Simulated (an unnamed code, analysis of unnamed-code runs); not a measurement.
## Optical absorption of AlN (P6_3mc) with V_N

Aim: the independent-particle absorption of cells with V_N in several charge states. Model: a cell of 96 host atoms with 1 N taken out, relaxed beforehand.

Calculated with the unnamed code; plane-wave PAW DFT, LDA; independent-particle dielectric function of a defect supercell.

**1. Starting point**

The cell holds 95 atoms: 48 Al and 47 N. Its edges and angles: a = 10.700 Å, b = 10.700 Å, c = 9.887 Å, α = 90.0°, β = 90.0°, γ = 120.0°. It derives from AlN (space group P6_3mc). Nearest the centre at fractional (0.500, 0.667, 0.439): Al76 at 1.83 Å, Al30 at 1.85 Å, Al77 at 1.85 Å, Al73 at 1.90 Å, N90 at 2.97 Å, N33 at 3.01 Å, N80 at 3.01 Å, N35 at 3.02 Å.

The cell's shortest repeat is 9.9 Å.

**2. The defect cell, charge 0, moment 1**

Transitions between the cell's levels are summed on a mesh, with many empty bands, at the relaxed structure of each charge.

abs.q0_M1/input.yaml

```yaml
crystal:
  lattice:
    - [9.26631342, 5.34990855, 0.0]
    - [-9.26631342, 5.34990855, 0.0]
    - [0.0, 0.0, 9.8865429]
  atoms:
    - { symbol: Al, position: [0.00027228104, 0.16660850268, 0.24925657733] }
    - { symbol: Al, position: [0.16589148811, -0.00013120288, 0.24906264242] }
    - { symbol: Al, position: [0.33407034129, 0.33361464291, 0.2488689649] }
    - { symbol: Al, position: [0.00345707429, 0.33359352508, 0.49919927109] }
    - { symbol: Al, position: [0.16571514209, 0.16455639828, 0.49948428012] }
    - { symbol: Al, position: [0.33291830626, 9.311209e-05, 0.49846913873] }
    - { symbol: "N", position: [0.00184659707, 0.33444249808, 0.19127759933] }
    - { symbol: "N", position: [0.16678545466, 0.16699963121, 0.19008637775] }
    - { symbol: "N", position: [0.33265877149, 0.00062902965, 0.18922586044] }
    - { symbol: "N", position: [-0.0002320287, 0.16501272831, 0.44024763964] }
    - { symbol: "N", position: [0.1641979491, -0.00248611278, 0.44012293726] }
    - { symbol: "N", position: [0.33237321427, 0.32935841597, 0.43922259217] }
    - { symbol: Al, position: [0.00032286102, 0.16593143839, 0.74924222569] }
    - { symbol: Al, position: [0.1667499723, -0.00141453712, 0.74897002492] }
    - { symbol: Al, position: [0.33316259878, 0.33125562928, 0.75092897837] }
    - { symbol: Al, position: [0.00068911331, 0.33331968925, 0.99996761666] }
    - { symbol: Al, position: [0.16660269003, 0.16609742785, 0.99942403106] }
    - { symbol: Al, position: [0.33342377469, -0.00046886302, 0.99796093966] }
    - { symbol: "N", position: [0.00031752836, 0.33234147891, 0.69005027727] }
    - { symbol: "N", position: [0.16682174934, 0.1653151916, 0.69057507189] }
    - { symbol: "N", position: [0.33364877643, -0.00085102053, 0.68920715852] }
    - { symbol: "N", position: [0.00023565677, 0.16652231747, 0.94033431976] }
    - { symbol: "N", position: [0.16641546616, -0.00067586103, 0.94009235225] }
    - { symbol: "N", position: [0.33365869049, 0.33292977153, 0.94171304946] }
    - { symbol: Al, position: [0.00023347241, 0.66659000749, 0.24925505206] }
    - { symbol: Al, position: [0.16935844863, 0.50143381695, 0.25037294927] }
    - { symbol: Al, position: [0.33298044433, 0.83437773063, 0.24738604241] }
    - { symbol: Al, position: [-0.00295404876, 0.83038781113, 0.49919996916] }
    - { symbol: Al, position: [0.16799185434, 0.66591080641, 0.49884196073] }
    - { symbol: Al, position: [0.34315751842, 0.49952952303, 0.50365302333] }
    - { symbol: "N", position: [-0.00133935175, 0.832850426, 0.19127477602] }
    - { symbol: "N", position: [0.1670900399, 0.66691685931, 0.18981797023] }
    - { symbol: "N", position: [0.33650151206, 0.50269124674, 0.19180735947] }
    - { symbol: "N", position: [0.0007382361, 0.66549819214, 0.44024675136] }
    - { symbol: "N", position: [0.1744832259, 0.50163449293, 0.44180111585] }
    - { symbol: "N", position: [0.33249854942, 0.83365051188, 0.43851499716] }
    - { symbol: Al, position: [0.00017932981, 0.66585953348, 0.74924152303] }
    - { symbol: Al, position: [0.16600152707, 0.49869649759, 0.75009128737] }
    - { symbol: Al, position: [0.33378595816, 0.8318451444, 0.74546649364] }
    - { symbol: Al, position: [-0.00018596758, 0.8328824822, 0.99996522849] }
    - { symbol: Al, position: [0.16717315115, 0.66672492989, 0.99852476272] }
    - { symbol: Al, position: [0.33444698733, 0.50066188232, 0.99911156024] }
    - { symbol: "N", position: [0.00018253569, 0.83227347391, 0.69005019566] }
    - { symbol: "N", position: [0.16639402628, 0.66516350974, 0.68961418221] }
    - { symbol: "N", position: [0.33145679431, 0.49689024077, 0.69425936307] }
    - { symbol: "N", position: [0.00026816811, 0.6665381221, 0.94033335112] }
    - { symbol: "N", position: [0.16704829983, 0.49981762935, 0.94130482365] }
    - { symbol: "N", position: [0.3331428878, 0.83305463806, 0.93657378607] }
    - { symbol: Al, position: [0.50025377724, 0.16669200001, 0.24862569607] }
    - { symbol: Al, position: [0.66752273633, 0.00164891074, 0.24738977964] }
    - { symbol: Al, position: [0.83461410504, 0.33423010155, 0.24906307569] }
    - { symbol: Al, position: [0.50024851024, 0.33309457828, 0.49940207991] }
    - { symbol: Al, position: [0.66759010206, 0.16743522913, 0.49847240221] }
    - { symbol: Al, position: [0.83251479603, -0.00182473067, 0.49884239929] }
    - { symbol: "N", position: [0.50025220111, 0.33313525474, 0.19009791602] }
    - { symbol: "N", position: [0.66784768278, 0.16822399913, 0.18922439169] }
    - { symbol: "N", position: [0.83341422454, 7.863666e-05, 0.18981783953] }
    - { symbol: "N", position: [0.50025233194, 0.16617326018, 0.43976416754] }
    - { symbol: "N", position: [0.66801818848, 0.0014246941, 0.43851735052] }
    - { symbol: "N", position: [0.83630808026, 0.33357751441, 0.44012347688] }
    - { symbol: Al, position: [0.50025006466, 0.16561345766, 0.74850039522] }
    - { symbol: Al, position: [0.66671867993, -0.00168690573, 0.74546721973] }
    - { symbol: Al, position: [0.8337511366, 0.33208904155, 0.74897009562] }
    - { symbol: Al, position: [0.50025223843, 0.33253961739, 0.99964082675] }
    - { symbol: Al, position: [0.66708009932, 0.1663600189, 0.99796054583] }
    - { symbol: Al, position: [0.83333053982, -0.0001970647, 0.99852421789] }
    - { symbol: "N", position: [0.50024914829, 0.33243391977, 0.69074031201] }
    - { symbol: "N", position: [0.66685298508, 0.16575352285, 0.68921000248] }
    - { symbol: "N", position: [0.83410864199, -0.00097701877, 0.68961305696] }
    - { symbol: "N", position: [0.50025105373, 0.16619487622, 0.93950453821] }
    - { symbol: "N", position: [0.66736048007, 0.00016342434, 0.93657400746] }
    - { symbol: "N", position: [0.83408927989, 0.33316156715, 0.94009253737] }
    - { symbol: Al, position: [0.50026426945, 0.67532099155, 0.2479441824] }
    - { symbol: Al, position: [0.66643412179, 0.49979375415, 0.24886608708] }
    - { symbol: Al, position: [0.83115063798, 0.83233080388, 0.2503766881] }
    - { symbol: Al, position: [0.50026486339, 0.83163483284, 0.48915276035] }
    - { symbol: Al, position: [0.65732459219, 0.65663719897, 0.50363683993] }
    - { symbol: Al, position: [0.83478505412, 0.49910064134, 0.49948209341] }
    - { symbol: "N", position: [0.50024977382, 0.83959933699, 0.18332689204] }
    - { symbol: "N", position: [0.6640149727, 0.66644088491, 0.1917947526] }
    - { symbol: "N", position: [0.83371963487, 0.50046641313, 0.19008561098] }
    - { symbol: "N", position: [0.66811879168, 0.49724389759, 0.43922192839] }
    - { symbol: "N", position: [0.82602522056, 0.8274105353, 0.4418038358] }
    - { symbol: Al, position: [0.5002478766, 0.66407286082, 0.74728478333] }
    - { symbol: Al, position: [0.6673357755, 0.49834832287, 0.75092156931] }
    - { symbol: Al, position: [0.83449602178, 0.8329449806, 0.75008337114] }
    - { symbol: Al, position: [0.50025063237, 0.83466911116, 0.99443888071] }
    - { symbol: Al, position: [0.66605900079, 0.6664658369, 0.9991042783] }
    - { symbol: Al, position: [0.83390002956, 0.49974676351, 0.99942264668] }
    - { symbol: "N", position: [0.50025342908, 0.82968823243, 0.68294632475] }
    - { symbol: "N", position: [0.66903496578, 0.66568736578, 0.69424458722] }
    - { symbol: "N", position: [0.83367783255, 0.49874684614, 0.69057290908] }
    - { symbol: "N", position: [0.50025235391, 0.6671923512, 0.93894070472] }
    - { symbol: "N", position: [0.6668444666, 0.49952245673, 0.94170598977] }
    - { symbol: "N", position: [0.83345507156, 0.83302128088, 0.94129692634] }
  host:
    repeats: [2, 2, 2]
    atoms:
      - { symbol: Al, position: [0.0, 0.33333333, 0.49700755] }
      - { symbol: Al, position: [0.33333333, 0.0, 0.49700755] }
      # ... 10 more atoms of the perfect host
basis:
  ecutwfc: 420
  xc_grid: 2
hamiltonian:
  xc: lda
kpoints:
  mp_grid: { grid: [1, 1, 1] }
magnetization:
  spin_polarized: true
  initial_magnetization: 1
  spin_locking: { lock_magnetization: hard }
scf:
  occupations: { method: fermi_dirac, width: 0.01 }
  max_iter: 80
  n_extra_bands: 209
output:
  optics:
    e_range: [0.0, 8.0]
    de: 0.025
    sigma: 0.2
    kdotp_interpolation: "off"
    nscf_kmesh: { grid: [2, 2, 2] }
checkpoint:
  read: "../q0_M1.relax_smeared.run"
```

Run with:

```
dft run input.yaml --threads 4 --pin off --max-ram 14131MiB --backend cpu --events-out ev --progress --plain --runs-dir out
```

Numbers of over 12 decimals in the logs are rounded to 6 here.

The log of the run:

```text
[... repeated set-up lines and file paths are left out, and long positions are rounded to six places ...]
scf.n_extra_bands = 209 over 190 filled bands (N_el = 379.0): the run solves 399 bands
Engine: dft, aarch64-unknown-linux-gnu
Pseudopotentials: kind: paw
Pseudopotential: Al, paw, valence charge 3, recommended cutoff 420 eV (normal), Al.paw
Pseudopotential: N, paw, valence charge 5, recommended cutoff 420 eV (normal), N.paw
Functional definition: SPW92
  exchange = slater_x
  correlation = pw_c
Crystal: 95 atoms, lattice volume = 980.230 Å³
Basis set: ecut = 420 eV, 19239 PW (Γ), exchange–correlation on 144×144×144 points (8 copies of the dense FFT grid, shifted against one another)
Bands: 399, of which v1, the nominal top of the filled ones, is band 190 counted from 1 (189 counted from 0)
Symmetry: 1 space group operations
Space group: P1 (ITA 1), of the structure as read, at distance tolerance 9.9e-5 Å
Magnetic group: BNS 1.1 (UNI 1), of the structure as read, at distance tolerance 9.9e-5 Å
k-points: 1
Non-local potential: Al, projectors of the file, l = 0: 2, l = 1: 2, l = 2: 1
Non-local potential: N, projectors of the file, l = 0: 2, l = 1: 2, l = 2: 1
PAW form: soft (Blöchl's): semilocal exchange-correlation on the pseudo side does not see the compensation charge
PAW frozen core: Al, regenerated for the run's functional, and the local potential with it (the file was generated under x = pbe(κ = 0.804, μ = 0.219515), c = pbe(β = 0.066725))
PAW frozen core: N, regenerated for the run's functional, and the local potential with it (the file was generated under x = pbe(κ = 0.804, μ = 0.219515), c = pbe(β = 0.066725))
PAW one-centre angular grid: Al, 110 points (default); XC on 64 Gauss nodes
PAW one-centre angular grid: N, 110 points (default); XC on 64 Gauss nodes
Initial density: read from a saved state, or passed on in memory by an earlier SCF of this step, an earlier step, the calling program or the single point that the run made first
Starting moments: Σ|m| = 1 μB on 95 of 95 sites; this step starts from the density that it was given
Initial wavefunctions: those read from a saved state, or passed on in memory by an earlier step or the calling program
Functional: x = slater, c = lda
iter 1 solved again at ethr=1.88e-12 eV; its pass at ethr=3.10e-3 eV (dr2=7.13e-9 eV) is discarded
SCF iter   1: F=—  HF=-42332.666406 eV  |F-HF|=—  |Δ(HF+E_count)|=         —  Δρ=4.44e-7 (↑4.31e-7 ↓4.44e-7)  dr2=6.41e-9  dr2_m=1.91e-10  M=1.000 μB ∫|m|=1.050 μB  β_m=0.30  ethr=1.88e-12  ⟨swp⟩=16.0  Hψ=6558  notcnv=0  defer=22
preconditioner: auto → Resta (q_TF=auto, 2.329 Å⁻¹)  ε∞=3.2  [insulator: Δε(μ)=0.775 eV  Ē_g=15.738 eV  σ=0.010 eV  W_gap=1.00  n_scr=198 (ndim 8)  ℏωp=23.1 eV  f_vac=0.000  D(μ)=0.00/eV (n_scr^D=0)  ε∞_Penn≈3.2]
spin=Collinear: Resta preconditioning applied to the charge; magnetization (m = ρ↑ − ρ↓) channel mixes plain (no charge-response kernel on spin).
SCF iter   2: F=—  HF=-42332.666406 eV  |F-HF|=—  |Δ(HF+E_count)|=   1.08e-9  Δρ=2.26e-7 (↑2.18e-7 ↓2.26e-7)  dr2=1.27e-9  dr2_m=1.23e-10  M=1.000 μB ∫|m|=1.050 μB  β_m=0.41  ethr=1.69e-12  ⟨swp⟩=1.0  Hψ=918  notcnv=0  defer=14
SCF iter   3: F=—  HF=-42332.666406 eV  |F-HF|=—  |Δ(HF+E_count)|=  6.55e-11  Δρ=1.04e-7 (↑1.04e-7 ↓1.02e-7)  dr2=2.11e-10  dr2_m=4.15e-11  M=1.000 μB ∫|m|=1.050 μB  β_m=0.68  ethr=1.00e-12  ⟨swp⟩=2.0  Hψ=417  notcnv=0  defer=14
SCF iter   4: F=—  HF=-42332.666406 eV  |F-HF|=—  |Δ(HF+E_count)|=  1.16e-10  Δρ=2.95e-8 (↑2.95e-8 ↓2.36e-8)  dr2=2.37e-11  dr2_m=9.01e-13  M=1.000 μB ∫|m|=1.050 μB  β_m=0.61  ethr=1.00e-12  ⟨swp⟩=2.0  Hψ=391  notcnv=0  defer=14
SCF iter   5: F=-42332.666406 eV  HF=-42332.666406 eV  |F-HF|=1.46e-11  |Δ(HF+E_count)|=    0.00e0  Δρ=8.03e-9 (↑8.03e-9 ↓5.71e-9)  dr2=1.60e-12  dr2_m=7.61e-14  M=1.000 μB ∫|m|=1.050 μB  ethr=1.00e-12  ⟨swp⟩=15.5  Hψ=3754  notcnv=0
SCF 1 converged in 5 iterations: F = -42332.666406 eV  dr2 = 1.60e-12
[...]
NSCF: frozen V_eff on 8 k-points
SCF converged after 5 iterations
Magnetization: 1.0000 μB (190.0000 up, 189.0000 down)
Absolute magnetization: 1.0550 μB (∫|ρ↑−ρ↓|, with the PAW one-centre terms)
Spin contamination: 0.0020 ħ² per cell (⟨S²⟩ above its minimum at these occupations)
Per-site moments (μB) at R_I (Å): [(1.6534871745040718e-5, 0.772718), (8.738773193308963e-5, 0.773867), (0.000111525, 0.772648), [... 92 left out ...]
Free energy (F): -42332.666406 eV
Harris-Foulkes:  -42332.666406 eV  (|F-HF|=1.46e-11)
Internal energy: -42332.666406 eV  (E = F + TS)
E sigma→0 (E₀):  -42332.666406 eV
Fermi energy:    10.672585 (↑ 10.794017, ↓ 9.098245) eV
--- Per-component energies (eV) ---
  E_band       = 684.865970
  E_kinetic    = 7530.351661
  E_local      = -10702.352408  (includes V_loc(G=0)·N_el)
  E_nonlocal   = 2719.053571
  E_hartree    = 3701.821231
  E_xc         = -4776.864613
  E_vxc        = -5097.892108  (∫ρ·V_xc dr)
  E_paw        = -26861.917989  (= ΣΔE_a)
  E_vpaw       = -1167.941480  (= ΣTr[D̂ρ^β])
  E_aug_tail   = 0.004277  (compensation charges beyond the density's cutoff)
  E_ewald      = -13949.198598
  E_core_change = 6.436463  (= ΣΔE_core)
  E_smearing   = -0.000000  (= −TS)
  E_closure    = -0.000000  (closes the sum)
  Σ components = -42332.666406   (vs F -42332.666406, Δ=0.00e0)
--- Band table (eV) ---
  k-point 0 ↑: bands = ["-8.1077", "-7.2058", "-7.1843", "-7.1241", [... 391 left out ...] "22.4869", "22.5761", "22.6115", "22.6457"]
  k-point 0 ↓: bands = ["-8.1004", "-7.1965", "-7.1780", "-7.1094", [... 391 left out ...] "22.5081", "22.5898", "22.6164", "22.6621"]
```

Elapsed: 19 min, on 4 threads of Arm Neoverse N1, shared host; peak memory 7.6 GiB; 77 min of CPU time.

In the SCF lines HF is the Harris–Foulkes energy and dr2 the Hartree energy of the density residual, in eV; the loop may stop once dr2 is under the threshold and the program's other checks hold. Hψ counts applications of the Hamiltonian.

**3. The defect cell, charge +1**

abs.qp1/input.yaml differs from abs.q0_M1/input.yaml in the positions (at this state's minimum) and in:

```yaml
total_charge: 1
checkpoint:
  read: "../qp1.relax_smeared.run"
```

Left out against it: magnetization.

The log of the run:

```text
[...]
Crystal: 95 atoms, lattice volume = 980.230 Å³
Basis set: ecut = 420 eV, 19239 PW (Γ), exchange–correlation on 144×144×144 points (8 copies of the dense FFT grid, shifted against one another)
Bands: 398, of which v1, the nominal top of the filled ones, is band 189 counted from 1 (188 counted from 0)
Symmetry: 1 space group operations
[...]
k-points: 1
[...]
SCF iter   8: F=-42343.415451 eV  HF=-42343.415451 eV  |F-HF|=2.91e-11  |Δ(HF+E_count)|=  1.46e-11  Δρ=1.08e-10  dr2=1.67e-16  ethr=1.00e-12  ⟨swp⟩=15.0  Hψ=1857  notcnv=0
SCF 1 converged in 8 iterations: F = -42343.415451 eV  dr2 = 1.67e-16
[...]
NSCF: frozen V_eff on 8 k-points
[...]
SCF converged after 8 iterations
Free energy (F): -42343.415451 eV
[...]
Internal energy: -42343.415451 eV  (E = F + TS)
E sigma→0 (E₀):  -42343.415451 eV
Fermi energy:    9.156116 eV
[...]
--- Band table (eV) ---
[...]
```

Run time: 10 min. Hardware: 4 threads; peak memory 6.6 GiB.

[end of part 1 of 2]

[Logs are printed without paths, hosts, clocks, repeated set-up lines and the standing remarks that a program may print on its own settings, such as how far it seeks lower states.]

[Hosts, paths, dates, database ids (printed as entryN), source tags and the programs' standing remarks are cut or masked in the printed files.]

[For some hosts the program warned that the k-mesh of the response run may be too coarse for force constants and the static dielectric constant; such warnings are not shown here.]
